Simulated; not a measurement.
# How many bands does the GW gap of SnS (puckered monolayer (GeS type)) need?

Aim: see how the G0W0 gap of SnS (puckered monolayer (GeS type)) on PBE moves with empty bands and screening cutoff, and what each rung costs.

Main program and level: unnamed code; G0W0 on PBE, plane waves, PAW; PAW set soft_1.

**1. The starting structure**

The cell holds 4 atoms: 2 Sn and 2 S. Cell: a = 4.320 Å, b = 4.069 Å, c = 28.900 Å, α = 90.0°, β = 90.0°, γ = 90.0°. Vacuum lies along c.

The structure was relaxed with PBE. The runs that relaxed it are not among those shown. The Coulomb interaction is cut off across the vacuum.

**2. 218 empty bands, screening to 33 eV**

G0W0 replaces the xc potential by the self-energy, built once from these orbitals. Only a window of levels is corrected, while the sums run over the empty bands that the input names. This step takes PAW set soft_1 files.

Contents of input.yaml:

```yaml
crystal:
  lattice:
    - [4.3204508104, 0.0, 0.0]
    - [0.0, 4.0691825587, 0.0]
    - [0.0, 0.0, 28.9]
  atoms:
    - { symbol: Sn, position: [0.0908277347, 0.0, 0.5493974955] }
    - { symbol: S, position: [0.5091722653, 0.5, 0.5394904104] }
    - { symbol: Sn, position: [0.5908277347, 0.5, 0.4506025045] }
    - { symbol: S, position: [0.0091722653, 0.0, 0.4605095896] }
  periodic: [true, true, false]
kpoints:
  mp_grid: { grid: [6, 6, 1] }
hamiltonian:
  xc: pbe
  pseudopotentials: { kind: paw, paw: { folder: soft_1 } }
scf:
  occupations: { method: fixed }
gw:
  n_empty_bands: 218
  ecut_chi: 33.0
  qp_bands: [v2, c2]
  qp_kpoints: band_edges
  screening: { model: contour_deformation }
```

On the command line:

```sh
dft run input.yaml --threads 3 --pin off --max-ram 92160MiB --backend cuda --events-out ev --progress --plain --runs-dir out --devices 1 --max-vram 13GiB
```

Numbers of over 12 decimals in the logs are rounded to 6 here.

Log:

```text
GPUs: using 1 of 1 available (devices: 1).
Engine: dft, x86_64-unknown-linux-gnu
Pseudopotentials: kind: paw
Pseudopotential: Sn, paw, valence charge 14, recommended cutoff 420 eV (normal), soft_1/Sn.paw
Pseudopotential: S, paw, valence charge 6, recommended cutoff 420 eV (normal), soft_1/S.paw
Functional definition: PBE
  parameter kappa = 0.804
  parameter beta = 0.066725
  exchange = pbe_x(kappa = kappa, mu = beta*pi^2/3)
  correlation = pbe_c(beta = beta)
device memory: the entry about to start is reckoned to put 2.4 GiB on a device that reports 59.3 GiB free (of which the cap on the GPU budget leaves the run 13.0 GiB)
GPU FFT provider: cuFFT
GPU libraries: cuBLAS 13.8.2, cuFFT 12.4.0, cuSOLVER 12.3.4
Crystal: 4 atoms, lattice volume = 508.082 Å³
Basis set: ecut = 420 eV, 9895 PW (Γ)
Bands: 24, of which v1, the nominal top of the filled ones, is band 20 counted from 1 (19 counted from 0)
Symmetry: 4 space group operations
Space group: Pmn21 (ITA 31), of the structure as read, at distance tolerance 8.0e-5 Å
k-points: 16 of 36 (time reversal used)
Non-local potential: Sn, projectors of the file, l = 0: 2, l = 1: 2, l = 2: 2, l = 3: 1
Non-local potential: S, projectors of the file, l = 0: 2, l = 1: 2, l = 2: 1
PAW form: soft (Blöchl's): semilocal exchange-correlation on the pseudo side does not see the compensation charge
PAW one-centre angular grid: Sn, 590 points (default); XC on 64 Gauss nodes
PAW one-centre angular grid: S, 110 points (default); XC on 64 Gauss nodes
Initial density: superposition of atomic densities (neutral atoms: chi_scale 0, normalization atom)
Initial wavefunctions: pseudopotential atomic-orbital guess
GPU buffer pool allocated for 180000 grid points (all kernels)
GPU transforms: local potential and band sums: pruned to the plane-wave sphere, on 30×27×200
Functional: x = pbe(κ = 0.804, μ = 0.219515), c = pbe(β = 0.066725)
SCF iter   1: F=—  HF=-13855.232030 eV  |F-HF|=—  |Δ(HF+E_count)|=         —  Δρ=1.66e-2  dr2=3.21e0  ethr=3.10e-3  ⟨swp⟩=8.0  Hψ=2518  notcnv=0  defer=27
preconditioner: auto → Resta (q_TF=auto, 1.786 Å⁻¹)  ε∞=1.4  [insulator: Δε(μ)=2.267 eV  Ē_g=15.905 eV  n_scr=52 (ndim 8)  ℏωp=10.4 eV  f_vac=0.739  ε∞_Penn≈1.4  vacuum switching on, ρ_ref=1.8e-2 e/Å³]
SCF iter   2: F=—  HF=-13854.426736 eV  |F-HF|=—  |Δ(HF+E_count)|=   8.05e-1  Δρ=7.88e-3  dr2=3.71e-1  ethr=3.10e-3  ⟨swp⟩=4.1  Hψ=857  notcnv=0  defer=30
SCF iter   3: F=—  HF=-13854.353740 eV  |F-HF|=—  |Δ(HF+E_count)|=   7.30e-2  Δρ=3.42e-3  dr2=4.99e-2  ethr=9.27e-4  ⟨swp⟩=3.9  Hψ=839  notcnv=0  defer=32
SCF iter   4: F=—  HF=-13854.356869 eV  |F-HF|=—  |Δ(HF+E_count)|=   3.13e-3  Δρ=8.67e-4  dr2=6.84e-3  ethr=1.25e-4  ⟨swp⟩=3.8  Hψ=797  notcnv=0  defer=32
SCF iter   5: F=—  HF=-13854.356212 eV  |F-HF|=—  |Δ(HF+E_count)|=   6.57e-4  Δρ=2.65e-4  dr2=2.05e-4  ethr=1.71e-5  ⟨swp⟩=4.1  Hψ=886  notcnv=0  defer=32
SCF iter   6: F=—  HF=-13854.356237 eV  |F-HF|=—  |Δ(HF+E_count)|=   2.43e-5  Δρ=5.65e-5  dr2=1.73e-5  ethr=5.13e-7  ⟨swp⟩=3.2  Hψ=922  notcnv=0  defer=32
SCF iter   7: F=—  HF=-13854.356237 eV  |F-HF|=—  |Δ(HF+E_count)|=   2.25e-7  Δρ=1.51e-5  dr2=9.58e-7  ethr=4.32e-8  ⟨swp⟩=2.9  Hψ=781  notcnv=0  defer=31
SCF iter   8: F=-13854.356238 eV  HF=-13854.356238 eV  |F-HF|=6.17e-8  |Δ(HF+E_count)|=   7.56e-7  Δρ=5.24e-6  dr2=9.21e-8  ethr=2.50e-10  ⟨swp⟩=13.9  Hψ=2368  notcnv=0
SCF 1 converged in 8 iterations: F = -13854.356238 eV  dr2 = 9.21e-8
  greatest PAW one-centre occupation: 0.992 electrons in one spin orbital (limit 2), on the Sn atom at site 2 (counted from 0), in its partial waves of l = 2
device memory: the entry about to start is reckoned to put 2.4 GiB (of the 2.7 GiB reckoned in all, the device holds 0.2 GiB already) on a device that reports 57.9 GiB free (of which the cap on the GPU budget leaves the run 12.8 GiB)
NSCF: frozen V_eff on 16 k-points, pencils in batches of 32, up to order 96
the band table was solved once the SCF had ended and its energy, with any forces and stress, was formed, with the checks that follow a solve (2623 applications of the Hamiltonian). They found nothing against the state; the energy, forces and stress were not computed again (output.eigenvalues in the input reference)
device memory: the entry about to start is reckoned to put 6.0 GiB on a device that reports 57.2 GiB free (of which the cap on the GPU budget leaves the run 13.0 GiB)
NSCF: frozen V_eff on 16 k-points
G₀W₀ screening: q 1/16
[... further progress lines ...]
SCF converged after 8 iterations
Free energy (F): -13854.356238 eV
Harris-Foulkes:  -13854.356238 eV  (|F-HF|=6.17e-8)
Internal energy: -13854.356238 eV  (E = F + TS)
E sigma→0 (E₀):  -13854.356238 eV
Fermi energy:    -4.764331 eV
--- Per-component energies (eV) ---
  E_band       = -703.313795
  E_kinetic    = 541.343897
  E_local      = -48497.115755  (includes V_loc(G=0)·N_el)
  E_nonlocal   = 359.195459
  E_hartree    = 23939.162667
  E_xc         = -427.901059
  E_vxc        = -323.110075  (∫ρ·V_xc dr)
  E_paw        = -9953.096524  (= ΣΔE_a)
  E_vpaw       = -661.963050  (= ΣTr[D̂ρ^β])
  E_aug_tail   = 0.000590  (compensation charges beyond the density's cutoff)
  E_ewald      = 20184.054487
  E_smearing   = -0.000000  (= −TS)
  E_closure    = -0.000000  (closes the sum)
  Σ components = -13854.356238   (vs F -13854.356238, Δ=0.00e0)
--- Band table (eV; the first three rows and the last of 16) ---
  k-point 0: bands = [... 16 lower, -7.5982, -6.3411, -6.3226, -4.8020, -2.9240, -1.2382 (-1.2381°), -0.8404, -0.5450]
  k-point 1: bands = [... 16 lower, -7.3656, -6.3220, -5.8133, -4.9499, -2.7041, -1.5020 (-1.5020°), -0.9231, -0.8579]
  k-point 2: bands = [... 16 lower, -6.8547, -6.2531, -5.3142, -5.0768, -2.9156, -2.0619, -1.7564, -1.5888]
  k-point 15: bands = [... 16 lower, -7.8349, -7.8349, -6.0969, -6.0969, -1.0131, -1.0131, -0.1390, -0.1390]
  ° read free of the cell's end (the report's vacuum.weakly_bound_levels)
--- G₀W₀: contour deformation, 6 samples at zero and on the imaginary axis and 1 off it, 36 q-points, 218 empty bands' worth ---
  eigenvalues of the whole cell's RPA ε∞ on this k-mesh (on a slab, of 1 + 4πα/V) = 1.1763, 3.1898, 3.2061; static W/v taken at q = 0 is 0.524672
  gw.qp_kpoints: band_edges: 12 of 16 stored k-points solved, in 1 pass; an edge of the gap read off the rows below is read off those points alone
    valence top: of the k-points left out ik 10 came nearest to being solved in a further pass, in band 20 (counted from 1, as in the quasiparticle table): it holds the edge there only if its correction is more favourable than any solved in that band by at least 0.676 eV; those differ by 0.174 eV
    conduction bottom: of the k-points left out ik 10 came nearest to being solved in a further pass, in band 21 (counted from 1, as in the quasiparticle table): it holds the edge there only if its correction is more favourable than any solved in that band by at least 0.619 eV; those differ by 0.172 eV
    ik  band        ε_KS         Σx   Σc(E_QP)       V_xc       Z   E_QP_lin       E_QP  E_QP is
     0    19     -6.3226   -16.7336     2.6167   -13.8715  0.7005    -6.5706    -6.5680  root
     0    20     -4.8020   -17.1561     1.9215   -15.1090  0.7278    -4.9280    -4.9276  root
     0    21     -2.9240    -5.3915    -2.7535    -8.7079  0.7703    -2.3516    -2.3612  root
     0    22     -1.2382    -6.1986    -3.5407   -10.3499  0.7489    -0.6158    -0.6276  root
     1    19     -5.8133   -16.5174     2.0378   -14.3081  0.7194    -5.9858    -5.9848  root
     1    20     -4.9499   -16.7882     1.8911   -14.7344  0.7273    -5.1133    -5.1125  root
     1    21     -2.7041    -5.5363    -2.8251    -8.9556  0.7675    -2.0987    -2.1098  root
     1    22     -1.5020    -7.8500    -3.3278   -11.9870  0.7376    -0.6671    -0.6928  root
     2    19     -5.3142   -15.5720     1.6624   -13.6704  0.7271    -5.5552    -5.5534  root
     2    20     -5.0768   -16.2088     1.5374   -14.5606  0.7353    -5.1880    -5.1876  root
     2    21     -2.9156    -7.6435    -2.9238   -11.2382  0.7597    -2.2320    -2.2448  root
     2    22     -2.0619    -5.9714    -3.0022    -9.6428  0.7582    -1.3765    -1.3926  root
     3    19     -5.1686   -14.9549     1.2494   -13.5193  0.7372    -5.3556    -5.3547  root
     3    20     -5.1686   -14.9549     1.2494   -13.5193  0.7372    -5.3556    -5.3547  root
     3    21     -2.8585    -8.5239    -2.7337   -11.9484  0.7565    -2.1541    -2.1677  root
     3    22     -2.8585    -8.5239    -2.7337   -11.9484  0.7565    -2.1541    -2.1677  root
     4    19     -5.7044   -16.7040     2.0674   -14.4843  0.7176    -5.8575    -5.8567  root
     4    20     -5.0101   -16.6682     1.8797   -14.6183  0.7270    -5.1811    -5.1802  root
     4    21     -2.6863    -5.6374    -2.8012    -9.0389  0.7672    -2.0747    -2.0861  root
     4    22     -1.5861    -7.8005    -3.2608   -11.8346  0.7416    -0.7914    -0.8128  root
     5    19     -5.3305   -16.9428     1.9219   -14.9060  0.7272    -5.4457    -5.4454  root
     5    20     -5.0207   -16.3395     1.7672   -14.3939  0.7286    -5.2000    -5.1990  root
     5    21     -2.4712    -5.8223    -2.8735    -9.3263  0.7643    -1.8276    -1.8408  root
     5    22     -2.0755    -7.9464    -3.1634   -11.9206  0.7519    -1.2424    -1.2648  root
[...]
12    19     -4.9469   -15.0923     1.1241   -13.8508  0.7397    -5.0646    -5.0642  root
    12    20     -4.9469   -15.0923     1.1241   -13.8508  0.7397    -5.0646    -5.0642  root
    12    21     -2.6968    -8.9738    -2.6568   -12.3630  0.7557    -1.9491    -1.9644  root
    12    22     -2.6968    -8.9738    -2.6568   -12.3630  0.7557    -1.9491    -1.9644  root
    13    19     -5.2514   -15.8519     1.6120   -14.0890  0.7302    -5.4030    -5.4024  root
    13    20     -5.2514   -15.8519     1.6120   -14.0890  0.7302    -5.4030    -5.4024  root
    13    21     -2.3352    -7.8033    -2.9921   -11.5300  0.7554    -1.5834    -1.6005  root
    13    22     -2.3352    -7.8033    -2.9921   -11.5300  0.7554    -1.5834    -1.6005  root
```

The job ended after 22 s (1 × NVIDIA H100 80GB HBM3 (shared by 6 runs) with 3 threads of AMD EPYC 7R13 (Zen 3), shared host; peak memory 1.9 GiB; 34 s of CPU time).

The column dr2 measures how far the density is from self-consistency, as an energy; F and HF (Harris–Foulkes) agree once it is small.

This step gave:

```yaml
bands_summed: 238
plane_waves_in_the_screening_matrix: 205
q_points_in_the_mesh: 36
g0w0_gap_on_the_mesh: 2.433 eV
k_of_the_valence_top: 0.3333, 0, 0
k_of_the_conduction_bottom: 0, 0, 0
starting_gap_on_the_mesh: 1.840 eV
z_at_the_valence_top: 0.7361
z_at_the_conduction_bottom: 0.7703
least_direct_g0w0_gap_on_the_computed_points: 2.566 eV
```

The gap on the mesh goes from 1.84 eV to 2.43 eV, a correction of +0.59 eV. Between the two edge states, bare exchange in place of the xc potential would open the gap by 4.84 eV, and correlation takes back 4.25 eV.

**3. 618 empty bands, screening to 66 eV**

Another rung: the empty bands reach about as high as the screening cutoff, so the two stay in balance.

input.yaml: that of step 2 with these lines changed.

```diff
@@ -19,4 +19,4 @@
 gw:
-  n_empty_bands: 218
-  ecut_chi: 33.0
+  n_empty_bands: 618
+  ecut_chi: 66.0
   qp_bands: [v2, c2]
```

Log:

```text
GPUs: using 1 of 1 available (devices: 1).
[...]
GPU FFT provider: cuFFT
GPU libraries: cuBLAS 13.8.2, cuFFT 12.4.0, cuSOLVER 12.3.4
Crystal: 4 atoms, lattice volume = 508.082 Å³
Basis set: ecut = 420 eV, 9895 PW (Γ)
Bands: 24, of which v1, the nominal top of the filled ones, is band 20 counted from 1 (19 counted from 0)
Symmetry: 4 space group operations
[...]
k-points: 16 of 36 (time reversal used)
[...]
GPU buffer pool allocated for 180000 grid points (all kernels)
[...]
SCF iter   1: F=—  HF=-13855.232030 eV  |F-HF|=—  |Δ(HF+E_count)|=         —  Δρ=1.66e-2  dr2=3.21e0  ethr=3.10e-3  ⟨swp⟩=8.0  Hψ=2518  notcnv=0  defer=27
[...]
SCF iter   8: F=-13854.356238 eV  HF=-13854.356238 eV  |F-HF|=6.17e-8  |Δ(HF+E_count)|=   7.56e-7  Δρ=5.24e-6  dr2=9.21e-8  ethr=2.50e-10  ⟨swp⟩=13.9  Hψ=2368  notcnv=0
SCF 1 converged in 8 iterations: F = -13854.356238 eV  dr2 = 9.21e-8
[...]
NSCF: frozen V_eff on 16 k-points, pencils in batches of 32, up to order 96
[...]
NSCF: frozen V_eff on 16 k-points
G₀W₀ screening: q 1/16
[... further progress lines ...]
SCF converged after 8 iterations
Free energy (F): -13854.356238 eV
[...]
Internal energy: -13854.356238 eV  (E = F + TS)
E sigma→0 (E₀):  -13854.356238 eV
Fermi energy:    -4.764331 eV
[...]
--- Band table (eV; the first three rows and the last of 16) ---
  k-point 0: bands = [... 16 lower, -7.5982, -6.3411, -6.3226, -4.8020, -2.9240, -1.2382 (-1.2381°), -0.8404, -0.5450]
  k-point 1: bands = [... 16 lower, -7.3656, -6.3220, -5.8133, -4.9499, -2.7041, -1.5020 (-1.5020°), -0.9231, -0.8579]
  k-point 2: bands = [... 16 lower, -6.8547, -6.2531, -5.3142, -5.0768, -2.9156, -2.0619, -1.7564, -1.5888]
  k-point 15: bands = [... 16 lower, -7.8349, -7.8349, -6.0969, -6.0969, -1.0131, -1.0131, -0.1390, -0.1390]
  ° read free of the cell's end (the report's vacuum.weakly_bound_levels)
[...]
0    19     -6.3226   -16.7336     2.3500   -13.8715  0.6943    -6.8459    -6.8347  root
     0    20     -4.8020   -17.1561     1.5750   -15.1090  0.7209    -5.2808    -5.2741  root
     0    21     -2.9240    -5.3915    -2.9347    -8.7079  0.7689    -2.5383    -2.5424  root
     0    22     -1.2382    -6.1986    -3.7423   -10.3499  0.7476    -0.8245    -0.8291  root
     1    19     -5.8133   -16.5174     1.7278   -14.3081  0.7136    -6.3030    -6.2948  root
     1    20     -4.9499   -16.7882     1.5524   -14.7344  0.7210    -5.4591    -5.4512  root
     1    21     -2.7041    -5.5363    -3.0128    -8.9556  0.7659    -2.2927    -2.2975  root
     1    22     -1.5020    -7.8500    -3.5971   -11.9870  0.7342    -0.9523    -0.9622  root
[...]
13    19     -5.2514   -15.8519     1.2750   -14.0890  0.7250    -5.7466    -5.7393  root
    13    20     -5.2514   -15.8519     1.2750   -14.0890  0.7250    -5.7466    -5.7393  root
    13    21     -2.3352    -7.8033    -3.2324   -11.5300  0.7520    -1.8337    -1.8409  root
    13    22     -2.3352    -7.8033    -3.2324   -11.5300  0.7520    -1.8337    -1.8409  root
```

Elapsed: 60 s, on 1 × NVIDIA H100 80GB HBM3 (shared by 6 runs) with 3 threads; peak memory 3.7 GiB; 1.7 min of CPU time.

This step gave:

```
bands summed                                 : 638
plane waves in the screening matrix          : 591
q-points in the mesh                         : 36
G0W0 gap on the mesh                         : 2.611 eV
k of the valence top                         : 0.3333, 0, 0
k of the conduction bottom                   : 0, 0, 0
starting gap on the mesh                     : 1.840 eV
Z at the valence top                         : 0.7294
Z at the conduction bottom                   : 0.7689
least direct G0W0 gap on the computed points : 2.732 eV
```

Against the run with 6×6×1 mesh, 218 empty bands, screening to 33 eV, PAW set soft_1 files, the gap moves by +0.18 eV.

**4. 1331 empty bands, screening to 110 eV**

input.yaml: that of step 3 with these lines changed.

```diff
@@ -18,5 +18,6 @@
   occupations: { method: fixed }
+  convergence: { dr2_threshold: 1.0e-10 }
 gw:
-  n_empty_bands: 618
-  ecut_chi: 66.0
+  n_empty_bands: 1331
+  ecut_chi: 110.0
   qp_bands: [v2, c2]
```

Log:

```text
GPUs: using 1 of 1 available (devices: 1).
[...]
GPU FFT provider: cuFFT
GPU libraries: cuBLAS 13.8.2, cuFFT 12.4.0, cuSOLVER 12.3.4
Crystal: 4 atoms, lattice volume = 508.082 Å³
Basis set: ecut = 420 eV, 9895 PW (Γ)
Bands: 24, of which v1, the nominal top of the filled ones, is band 20 counted from 1 (19 counted from 0)
Symmetry: 4 space group operations
[...]
k-points: 16 of 36 (time reversal used)
[...]
1    22     -1.5022    -7.8500    -3.7529   -11.9870  0.7328    -1.1113    -1.1181  root
[...]
13    19     -5.2516   -15.8520     1.0764   -14.0890  0.7222    -5.9535    -5.9383  root
    13    20     -5.2516   -15.8520     1.0764   -14.0890  0.7222    -5.9535    -5.9383  root
    13    21     -2.3354    -7.8033    -3.3792   -11.5301  0.7507    -1.9845    -1.9879  root
    13    22     -2.3354    -7.8033    -3.3792   -11.5301  0.7507    -1.9845    -1.9879  root
[key lines of the parts left out:]
SCF converged after 11 iterations
Free energy (F): -13854.356238 eV
Fermi energy:    -4.764538 eV
```

Elapsed: 2.6 min, on 1 × NVIDIA H100 80GB HBM3 (shared by 6 runs) with 3 threads; peak memory 8.4 GiB; 4.1 min of CPU time.

Numbers from this step:

| Quantity | Value |
| --- | --- |
| bands summed | 1351 |
| plane waves in the screening matrix | 1329 |
| G0W0 gap on the mesh | 2.741 eV |
| k of the valence top | 0.3333, 0, 0 |
| k of the conduction bottom | 0, 0, 0 |
| starting gap on the mesh | 1.840 eV |
| least direct G0W0 gap on the computed points | 2.845 eV |

Against the run with 6×6×1 mesh, 618 empty bands, screening to 66 eV, PAW set soft_1 files, the gap moves by +0.13 eV.

**5. Changing the k mesh: 4×4×1 mesh, 618 empty bands, screening to 66 eV, PAW set soft_1 files**

Only the mesh changes. It samples the long-range screening, which converges on its own terms. Bands and cutoff differ from the step before, so it is read against an earlier run that matches them.

input.yaml: that of step 4 with these lines changed.

```diff
@@ -12,3 +12,3 @@
 kpoints:
-  mp_grid: { grid: [6, 6, 1] }
+  mp_grid: { grid: [4, 4, 1] }
 hamiltonian:
@@ -18,6 +18,5 @@
   occupations: { method: fixed }
-  convergence: { dr2_threshold: 1.0e-10 }
 gw:
-  n_empty_bands: 1331
-  ecut_chi: 110.0
+  n_empty_bands: 618
+  ecut_chi: 66.0
   qp_bands: [v2, c2]
```

Log:

```text
GPUs: using 1 of 1 available (devices: 1).
[...]
GPU FFT provider: cuFFT
GPU libraries: cuBLAS 13.8.2, cuFFT 12.4.0, cuSOLVER 12.3.4
Crystal: 4 atoms, lattice volume = 508.082 Å³
Basis set: ecut = 420 eV, 9895 PW (Γ)
Bands: 24, of which v1, the nominal top of the filled ones, is band 20 counted from 1 (19 counted from 0)
Symmetry: 4 space group operations
[...]
k-points: 9 of 16 (time reversal used)
[...]
4    22     -1.7181    -8.7566    -3.3491   -12.6974  0.7414    -1.1144    -1.1265  root
     6    19     -4.9486   -15.1465     0.8271   -13.8551  0.7353    -5.4187    -5.4130  root *
     6    20     -4.9486   -15.1465     0.8271   -13.8551  0.7353    -5.4187    -5.4130  root *
     6    21     -2.6972    -8.9101    -2.9574   -12.3600  0.7514    -2.1983    -2.2047  root *
     6    22     -2.6972    -8.9101    -2.9574   -12.3600  0.7514    -2.1983    -2.2047  root *
[key lines of the parts left out:]
SCF converged after 8 iterations
Free energy (F): -13854.382498 eV
Fermi energy:    -4.805911 eV
```

Run time: 23 s. Hardware: 1 × NVIDIA H100 80GB HBM3 (shared by 6 runs) with 3 threads; peak memory 2.6 GiB.

This step gave:

- bands summed: 638
- plane waves in the screening matrix: 591
- G0W0 gap on the mesh: 2.733 eV
- k of the valence top: 0, 0, 0
- k of the conduction bottom: 0, 0, 0
- starting gap on the mesh: 1.883 eV
- least direct G0W0 gap on the computed points: 2.733 eV

Against the run with 6×6×1 mesh, 618 empty bands, screening to 66 eV, PAW set soft_1 files, the gap moves by +0.12 eV, while the start moved by +0.04 eV. A band edge is found at another k point on this mesh.

[end of part 1 of 2]

[Paths, hosts, dates, memory and timing lines, banners, echoed tables and standing remarks are left out of the program output.]

[Logs are printed without paths, hosts, clocks, repeated set-up lines and the standing remarks that a program may print on its own settings, such as how far it seeks lower states.]

[Runs of the session that timed out or met a known fault of the program may be left out.]

[Cells called generated may have been cut or substituted from an entry of the Crystallography Open Database or the Materials Project.]

[Hosts, paths, dates, database ids (printed as entryN), source tags and the programs' standing remarks are cut or masked in the printed files.]
